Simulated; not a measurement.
## BP (model cell, started as NiAs type): the cell at rest

Task: relax BP (model cell, started as NiAs type) tightly.

Calculated with an electronic-structure code; DFT PBE, scalar-relativistic, plane waves, PAW; PAW set soft_1.

The structure was built from a prototype and need not be the compound's stable phase.

### Step 1. The starting structure

Symmetry: P6_3/mmc, No. 194, hexagonal system. The conventional cell has a = 3.087 Å, b = 3.087 Å, c = 4.938 Å, α = 90.00°, β = 90.00°, γ = 120.00°. Nearest to B lie 6 P at 2.17 Å. P has 6 B at 2.17 Å nearest. Farther neighbours are not listed.

### Step 2. Probe on a coarse mesh

A quick single point on a coarse mesh tells whether the cell has a gap and how far it is from rest, which sets the k mesh and smearing that follow.

The input, input.yaml:

```yaml
crystal:
  lattice:
    - [3.08652, 0.0, 0.0]
    - [-1.54326, 2.67301, 0.0]
    - [0.0, 0.0, 4.93843]
  atoms:
    - { symbol: B, position: [0.0, 0.0, 0.0] }
    - { symbol: B, position: [0.0, 0.0, 0.5] }
    - { symbol: P, position: [0.333333, 0.666667, 0.25] }
    - { symbol: P, position: [0.666667, 0.333333, 0.75] }
kpoints:
  mp_grid: { grid: [6, 6, 4] }
hamiltonian:
  xc: pbe
  pseudopotentials: { kind: paw, paw: { folder: soft_1 } }
scf:
  occupations: { method: gaussian, width: 0.1 }
output:
  forces: true
  stress: true
  eigenvalues: true
```

Started as:

```console
dft run input.yaml --threads 4 --pin off --max-ram 10240MiB --backend cpu --events-out ev --progress --plain --runs-dir out
```

Numbers of over 12 decimals in the logs are rounded to 6 here.

Log:

```text
[...]
--- Band table (eV; the first three rows and the last of 21) ---
  k-point 0: bands = [... 4 lower, 10.3477, 12.6442, 12.6442, 12.6826, 14.6206, 14.6206, 15.9523, 16.1244]
  k-point 1: bands = [... 4 lower, 10.6279, 10.6279, 12.3029, 12.3029, 14.5884, 14.5884, 16.0304, 16.1595]
  k-point 2: bands = [... 4 lower, 11.3972, 11.3972, 11.3972, 11.3972, 15.2621, 15.2621, 15.2621, 15.2621]
  k-point 20: bands = [... 4 lower, 3.8915, 3.8915, 12.1868, 12.1868, 12.4717, 12.4717, 14.5082, 14.5082]
[key lines of the parts left out:]
SCF converged after 6 iterations
Free energy (F): -1820.171273 eV
Fermi energy:    12.107629 eV
P = ⅓ Tr σ = 2.6794 GPa (26.794 kbar)
```

The job ended after 0.29 s (4 threads of Arm Neoverse V1, shared host; peak memory 0.23 GiB).

This step gave:

```
pressure          : 2.679 GPa
volume per atom   : 10.19 Å³
gap on the k-mesh : 0 eV
```

The coarse mesh shows no gap and a pressure of 2.7 GPa.

### Step 3. Bringing the structure to rest

Harmonic phonons are second derivatives at a point where the forces vanish, and they are wanted at zero stress, so atoms and cell are relaxed first.

Edit input.yaml of step 2 so:

```diff
@@ -11,3 +11,3 @@
 kpoints:
-  mp_grid: { grid: [6, 6, 4] }
+  mp_grid: { grid: [15, 15, 8] }
 hamiltonian:
@@ -21 +21,10 @@
   eigenvalues: true
+  write_density: true
+  write_potential: true
+  elf: true
+  volumetric_format: npy
+relax:
+  adjacent_minimum: "off"
+  f_tol: 0.005
+  max_steps: 80
+  cell: { stress_tol: 0.05 }
```

Log:

```text
[...]
Crystal: 4 atoms, lattice volume = 40.744 Å³
Basis set: ecut = 420 eV, 785 PW (Γ), exchange–correlation on 48×48×72 points (8 copies of the dense FFT grid, shifted against one another)
Bands: 12, of which v1, the nominal top of the filled ones, is band 8 counted from 1 (7 counted from 0)
Symmetry: 24 space group operations
[...]
k-points: 135 of 1800
[...]
SCF iter   1: F=—  HF=-1820.562457 eV  |F-HF|=—  |Δ(HF+E_count)|=         —  Δρ=5.48e-2  dr2=1.53e0  ethr=3.10e-3  ⟨swp⟩=5.7  Hψ=10604  notcnv=0
[...]
SCF iter   6: F=-1820.118380 eV  HF=-1820.118380 eV  |F-HF|=1.72e-9  |Δ(HF+E_count)|=   2.24e-8  Δρ=3.64e-6  dr2=5.71e-9  ethr=6.25e-10  ⟨swp⟩=10.1  Hψ=12532  notcnv=0
SCF 1 converged in 6 iterations: F = -1820.118380 eV  dr2 = 5.71e-9
[...]
relax step   1: F+E_penalty+E_count = -1820.11837976 eV  Δ(F+E_penalty+E_count) = +0.000e0 eV  max|allowed force component| = 7.401e-17 eV/Å  Δτ_max = 0.0000 Å  P = +2.523 GPa  Ω = 40.744 Å³  (6 SCF iters, dr2 threshold 1.00e-7 eV, accepted)
Crystal: 4 atoms, lattice volume = 41.090 Å³
[...]
iter 1 solved again at ethr=1.07e-5 eV; its pass at ethr=3.10e-3 eV (dr2=1.72e-3 eV) is discarded
[...]
SCF iter   6: F=-1820.132755 eV  HF=-1820.132755 eV  |F-HF|=6.59e-12  |Δ(HF+E_count)|=  1.71e-11  Δρ=1.53e-7  dr2=1.16e-11  ethr=2.97e-12  ⟨swp⟩=4.3  Hψ=8268  notcnv=0
SCF 2 converged in 6 iterations: F = -1820.132755 eV  dr2 = 1.16e-11
[...]
relax step   2: F+E_penalty+E_count = -1820.13275465 eV  Δ(F+E_penalty+E_count) = -1.437e-2 eV  max|allowed force component| = 3.377e-16 eV/Å  Δτ_max = 0.0000 Å  P = +1.037 GPa  Ω = 41.090 Å³  energy of the carried Pulay correction = -1.193e-4 eV  (6 SCF iters, dr2 threshold 4.00e-7 eV, accepted)
Crystal: 4 atoms, lattice volume = 41.283 Å³
[...]
SCF iter   6: F=-1820.130316 eV  HF=-1820.130316 eV  |F-HF|=4.32e-12  |Δ(HF+E_count)|=  1.47e-10  Δρ=2.65e-7  dr2=1.50e-11  ethr=2.74e-12  ⟨swp⟩=4.1  Hψ=8064  notcnv=0
SCF 3 converged in 6 iterations: F = -1820.130316 eV  dr2 = 1.50e-11
[...]
relax step   3: F+E_penalty+E_count = -1820.13031605 eV  Δ(F+E_penalty+E_count) = +2.439e-3 eV  max|allowed force component| = 3.238e-16 eV/Å  Δτ_max = 0.0000 Å  P = +0.146 GPa  Ω = 41.283 Å³  energy of the carried Pulay correction = -1.372e-4 eV  (6 SCF iters, dr2 threshold 4.00e-7 eV, rejected (line search))
[...]
relax step   4: F+E_penalty+E_count = -1820.13688063 eV  Δ(F+E_penalty+E_count) = -4.126e-3 eV  max|allowed force component| = 4.071e-16 eV/Å  Δτ_max = 0.0000 Å  P = +0.044 GPa  Ω = 41.324 Å³  energy of the carried Pulay correction = -1.940e-4 eV  (6 SCF iters, accepted)
[...]
relax step   5: F+E_penalty+E_count = -1820.13688331 eV  Δ(F+E_penalty+E_count) = -2.677e-6 eV  max|allowed force component| = 3.793e-16 eV/Å  Δτ_max = 0.0000 Å  P = +0.012 GPa  Ω = 41.334 Å³  energy of the carried Pulay correction = -1.996e-4 eV  (7 SCF iters, accepted)
[...]
relax step   6: F+E_penalty+E_count = -1820.13719533 eV  Δ(F+E_penalty+E_count) = -3.120e-4 eV  max|allowed force component| = 3.053e-16 eV/Å  Δτ_max = 0.0000 Å  P = +0.021 GPa  Ω = 41.334 Å³  stress off target by 6.87e-2 GPa  SCF on the basis re-selected at this cell (its energy is not comparable with the rows above)  (8 SCF iters)
[...]
relax step   7: F+E_penalty+E_count = -1820.13719605 eV  Δ(F+E_penalty+E_count) = -7.186e-7 eV  max|allowed force component| = 2.776e-16 eV/Å  Δτ_max = 0.0000 Å  P = -0.001 GPa  Ω = 41.339 Å³  energy of the carried Pulay correction = -1.568e-6 eV  (7 SCF iters, accepted)
[...]
SCF iter   1: F=—  HF=-1820.137219 eV  |F-HF|=—  |Δ(HF+E_count)|=         —  Δρ=8.02e-7  dr2=5.92e-11  ethr=2.05e-7  ⟨swp⟩=3.1  Hψ=15785  notcnv=0
eigensolver tolerance schedule: the retry pair's looser diagonalisation over-reported the residual by 555772.00 of it (diagonalisation noise at an unbounded share of the residual, at the tolerance the schedule requests for it); recorded, not acted on — ethr = c·dr2/N_el stays at c = 1.0e-1
SCF iter   2: F=—  HF=-1820.137197 eV  |F-HF|=—  |Δ(HF+E_count)|=   2.19e-5  Δρ=4.06e-7  dr2=1.57e-11  ethr=1.00e-12  ⟨swp⟩=3.2  Hψ=3839  notcnv=0
[...]
SCF iter   7: F=-1820.137197 eV  HF=-1820.137197 eV  |F-HF|=2.27e-13  |Δ(HF+E_count)|=  2.27e-13  Δρ=3.76e-9  dr2=1.89e-15  ethr=1.00e-12  ⟨swp⟩=1.8  Hψ=4097  notcnv=0
SCF 8 converged in 7 iterations: F = -1820.137197 eV  dr2 = 1.89e-15
relax step   8: F+E_penalty+E_count = -1820.13719694 eV  Δ(F+E_penalty+E_count) = -8.884e-7 eV  max|allowed force component| = 2.822e-16 eV/Å  Δτ_max = 0.0000 Å  P = -0.001 GPa  Ω = 41.339 Å³  stress off target by 1.11e-2 GPa  SCF on the basis re-selected at this cell (its energy is not comparable with the rows above)  (7 SCF iters)
[...]
SCF converged after 7 iterations
Free energy (F): -1820.137197 eV
[...]
Internal energy: -1820.130241 eV  (E = F + TS)
E sigma→0 (E₀):  -1820.133719 eV
Entropy (-TS):   -0.006956 eV (-1.739 meV/atom)
Fermi energy:    11.618467 eV
[...]
--- Stress (GPa, compression-positive) ---
        0.004486      -0.000000       0.000000
       -0.000000       0.004486      -0.000000
        0.000000      -0.000000      -0.011078
  P = ⅓ Tr σ = -0.0007 GPa (-0.007 kbar)
--- Band table (eV; the first three rows and the last of 135) ---
  k-point 0: bands = [... 4 lower, 10.4725, 11.7779, 12.7221, 12.7221, 14.4841, 14.4841, 16.0912, 16.1897]
  k-point 1: bands = [... 4 lower, 10.5389, 11.1165, 12.6278, 12.6278, 14.4802, 14.4802, 16.1113, 16.2375]
  k-point 2: bands = [... 4 lower, 10.7347, 10.7347, 12.3408, 12.3408, 14.5592, 14.5592, 16.1642, 16.2891]
  k-point 134: bands = [... 4 lower, 3.8444, 3.8444, 11.5944, 11.5944, 11.8872, 11.8872, 13.9446, 13.9446]
--- Relaxed structure (6 steps of the walk, 5 accepted, 2 SCFs on fresh bases) ---
  F+E_penalty+E_count = -1820.13719694 eV   max|allowed force component| = 2.822e-16 eV/Å   (the final SCF, on the basis selected at the relaxed cell)
  cell:  # Å, volume = 41.3389 Å³
    - [3.065804, 0, -1.2370194546557087e-18]
    - [-1.532902, 2.655064, 6.185097273278554e-19]
    - [-1.9792283745345324e-18, 0, 5.078544]
  atoms:
    - { symbol: B, position: [0, 0, 0] }
    - { symbol: B, position: [0, 0, 0.500000] }
    - { symbol: P, position: [0.333333, 0.666667, 0.250000] }
    - { symbol: P, position: [0.666667, 0.333333, 0.750000] }
```

Run time: 9.2 s. Hardware: 4 threads; peak memory 0.36 GiB; 35 s of CPU time.

Step by step:

```
step  energy less that of the first step (eV)  largest force component (eV/Å)  pressure (GPa)  volume (Å³)
   1                                   0.0000                          0.0000            2.52        40.74
   2                                  -0.0144                          0.0000            1.04        41.09
   3                                  -0.0119                          0.0000            0.15        41.28
   4                                  -0.0185                          0.0000            0.04        41.32
   5                                  -0.0185                          0.0000            0.01        41.33
  6*                                  -0.0188                          0.0000            0.02        41.33
   7                                  -0.0188                          0.0000            0.00        41.34
  8*                                  -0.0188                          0.0000            0.00        41.34
```

Relaxation steps marked * repeat the geometry before them on a plane-wave basis chosen anew for their cell, so energy and pressure can jump there. Relaxation step 3 was tried and not accepted.

Forces are held to the 24 operations that the run works with; a distortion that breaks them can't arise in this run.

```
conventional cell, symmetrised  before  after  change
                         a (Å)   3.087  3.066  -0.7 %
                         b (Å)   3.087  3.066  -0.7 %
                         c (Å)   4.938  5.079  +2.8 %
              volume (Å³/atom)   10.19  10.33  +1.5 %
```

The relaxed structure:

```xyz
4
Lattice="3.0658 0.0000 0.0000 -1.5329 2.6551 0.0000 0.0000 0.0000 5.0785" Properties=species:S:1:pos:R:3 pbc="T T T"
B     0.0000    0.0000    0.0000
B     0.0000    0.0000    2.5393
P     0.0000    1.7700    1.2696
P     1.5329    0.8850    3.8089
```

Numbers from this step:

* pressure: -7.02e-4 GPa
* volume per atom: 10.33 Å³

ELF in the ac plane at fractional y = 0.000, with atoms of B within 0.2 Å of it. It is the smooth field of the valence electrons, not physical close to the nuclei.

Ten even steps from '_' (0.01) to '@' (0.69):
```
____==%%@@%%++==--==++%%@@%%==__
..--##@@@@%%##++++++##%%@@@@##--
++**%%@@@@@@%%######%%@@@@@@%%**
****##%%%%@@@@%%%%%%@@@@%%%%##**
====++**##@@@@@@@@@@@@@@##**++==
::::--++##%%@@@@@@@@@@%%##++--::
::::--++##%%@@@@@@@@@@%%##++--::
====++**##@@@@@@@@@@@@@@##**++==
****##%%%%@@@@%%%%%%@@@@%%%%##**
++**%%@@@@@@%%######%%@@@@@@%%**
..--##@@@@%%##++++++##%%@@@@##--
____==%%@@%%++==--==++%%@@%%==__
____--%%@@%%++--::--++%%@@%%--__
____==%%@@%%++==--==++%%@@%%==__
..--##@@@@%%##++++++##%%@@@@##--
++**%%@@@@@@%%######%%@@@@@@%%**
****##%%%%@@@@%%%%%%@@@@%%%%##**
====++**##@@@@@@@@@@@@@@##**++==
::::--++##%%@@@@@@@@@@%%##++--::
::::--++##%%@@@@@@@@@@%%##++--::
====++**##@@@@@@@@@@@@@@##**++==
****##%%%%@@@@%%%%%%@@@@%%%%##**
++**%%@@@@@@%%######%%@@@@@@%%**
..--##@@@@%%##++++++##%%@@@@##--
____==%%@@%%++==--==++%%@@%%==__
____--%%@@%%++--::--++%%@@%%--__
```
Columns run along a (3.1 Å), rows up along c (5.1 Å). Atoms in or near the plane, at fractional coordinates: B at (0.00, 0.00), B at (0.00, 0.50).

Electrostatic potential energy in the ac plane at fractional y = 0.000, with atoms of B within 0.2 Å of it. With pseudopotentials it is smooth inside the atoms' cores, unlike the true potential.

Values in eV, 23 rows by 16 columns, each cell a mean:
```
-32 -32 -27 -10   4   9  11  12  12  12  11   9   4 -10 -27 -32
-27 -24 -15  -1   7   9  10  10  10  10  10   9   7  -1 -15 -24
 -8  -6   1   6   8   9   8   8   7   8   8   9   8   6   1  -6
  6   6   8   9   9   8   6   4   3   4   6   8   9   9   8   6
 10  10  11  10   9   7   4   1  -1   1   4   7   9  10  11  10
 11  11  11  11   9   7   3   0  -2   0   3   7   9  11  11  11
  9  10  10  10   9   7   4   2   0   2   5   7   9  10  10  10
  3   4   6   8   9   9   7   5   5   5   7   8   9   8   6   4
-17 -14  -5   4   8   9   9   9   9   9   9   9   8   4  -5 -14
-31 -29 -21  -5   6   9  11  11  11  11  11   9   6  -5 -21 -29
-31 -32 -29 -13   3   9  11  12  12  12  11   9   3 -13 -29 -32
-31 -32 -30 -13   3   9  11  12  12  12  11   9   3 -13 -30 -32
-31 -30 -22  -6   5   9  11  11  11  11  11   9   5  -6 -22 -30
-19 -16  -7   3   8   9  10   9   9   9  10   9   8   3  -7 -16
  0   2   5   8   9   9   7   6   5   6   7   9   9   8   5   2
  9   9  10  10   9   7   5   2   1   2   5   7   9  10  10   9
 11  11  11  11   9   7   3   0  -2   0   3   7   9  11  11  11
 10  11  11  10   9   7   4   0  -1   0   4   7   9  10  11  11
  6   7   8   9   9   8   6   4   3   4   6   8   9   9   8   7
 -6  -4   2   6   8   9   8   7   7   7   8   9   8   6   2  -4
-25 -22 -13   0   7   9  10  10  10  10  10   9   7   0 -13 -22
-32 -31 -26  -9   5   9  11  12  12  12  11   9   5  -9 -26 -31
-30 -32 -31 -14   3   9  11  12  12  12  11   9   3 -14 -31 -32
```
Columns run along a (3.1 Å; values clipped at the 3rd and 97th percentile), rows up along c (5.1 Å). Atoms in or near the plane, at fractional coordinates: B at (0.00, 0.00), B at (0.00, 0.50).

Valence density in the ac plane at fractional y = 0.000, with atoms of B within 0.2 Å of it. It is the smooth field of the valence electrons, not physical close to the nuclei.

Ten even steps from '0' (0.22 e/Å³) to '9' (0.65 e/Å³):
```
4799631000136997
8898532111235898
7776543222345677
4444444444444444
2223344555443322
0112345555543211
0112345555543211
2223344555443322
4444444444444444
7776543222345677
8898532111235898
4799631000136997
2599631000136995
4799631000136997
8898532111235898
7776543222345677
4444444444444444
2223344555443322
0112345555543211
0112345555543211
2223344555443322
4444444444444444
7776543222345677
8898532111235898
4799631000136997
2599631000136995
```
Columns run along a (3.1 Å), rows up along c (5.1 Å). Atoms in or near the plane, at fractional coordinates: B at (0.00, 0.00), B at (0.00, 0.50).

In this step the volume went from 10.19 to 10.33 Å³/atom.

### Step 4. Tight relaxation

Phonons need a cell at rest on their own settings, so the relaxation is repeated with tight tolerances on forces and stress, using the mesh and the filling of the phonon run that follows.

The input, input.yaml:

```yaml
crystal:
  lattice:
    - [3.0658043939, 0.0, 0.0]
    - [-1.5329021969, 2.6550644881, 0.0]
    - [0.0, 0.0, 5.0785436186]
  atoms:
    - { symbol: B, position: [0.0, 0.0, 0.0] }
    - { symbol: B, position: [0.0, 0.0, 0.5] }
    - { symbol: P, position: [0.3333333333, 0.6666666667, 0.25] }
    - { symbol: P, position: [0.6666666667, 0.3333333333, 0.75] }
kpoints:
  mp_grid: { grid: [15, 15, 8] }
hamiltonian:
  xc: pbe
  pseudopotentials: { kind: paw, paw: { folder: soft_1 } }
scf:
  occupations: { method: methfessel_paxton, width: 0.2 }
output:
  forces: true
  stress: true
  eigenvalues: true
relax:
  adjacent_minimum: "off"
  f_tol: 0.001
  max_steps: 60
  cell: { stress_tol: 0.01 }
```

Log:

```text
[...]
Crystal: 4 atoms, lattice volume = 41.339 Å³
Basis set: ecut = 420 eV, 785 PW (Γ), exchange–correlation on 48×48×72 points (8 copies of the dense FFT grid, shifted against one another)
Bands: 12, of which v1, the nominal top of the filled ones, is band 8 counted from 1 (7 counted from 0)
[... 1 set-up line as in the run before ...]
[...]
k-points: 135 of 1800
[...]
--- Relaxed structure (2 steps of the walk, 2 accepted, 1 SCFs on fresh bases) ---
[...]
cell:  # Å, volume = 41.3376 Å³
    - [3.066222, -2.887137468934461e-11, 0]
    - [-1.533111, 2.655426, 0]
    - [0, 0, 5.077007]
  atoms:
    - { symbol: B, position: [0, 0, 0] }
    - { symbol: B, position: [0, 0, 0.500000] }
    - { symbol: P, position: [0.333333, 0.666667, 0.250000] }
    - { symbol: P, position: [0.666667, 0.333333, 0.750000] }
[key lines of the parts left out:]
SCF converged after 4 iterations
Free energy (F): -1820.134251 eV
Fermi energy:    11.615618 eV
P = ⅓ Tr σ = -0.0059 GPa (-0.059 kbar)
```

It took 3.1 s on 4 threads; peak memory 0.34 GiB; 12 s of CPU time.

Little changed from the start: no atom moved by 0.005 Å and no cell edge by 0.1 %.

This step gave:

```yaml
pressure: -0.005909 GPa
```

The forces vanish by symmetry and the pressure is -0.006 GPa, within the tolerances set. The cell now holds 10.33 Å³/atom.

### Step 5. Results

| Quantity | Value |
| --- | --- |
| space group after relaxation (within 0.01 Å) | P6_3/mmc |
| lattice constant a | 3.066 Å |
| lattice constant b | 3.066 Å |
| lattice constant c | 5.077 Å |
| volume per atom | 10.3 Å³ |

In words: The forces vanish by symmetry and the pressure is -0.006 GPa, within the tolerances set. The cell now holds 10.33 Å³/atom. The relaxation keeps the symmetry of its start, so it says nothing on stability against lower symmetry. The starting cell was built on a prototype and not taken from a measurement, so the phase need not exist.

[Logs are printed without paths, hosts, clocks, repeated set-up lines and the standing remarks that a program may print on its own settings, such as how far it seeks lower states.]

[Hosts, paths, dates, database ids (printed as entryN), source tags and the programs' standing remarks are cut or masked in the printed files.]
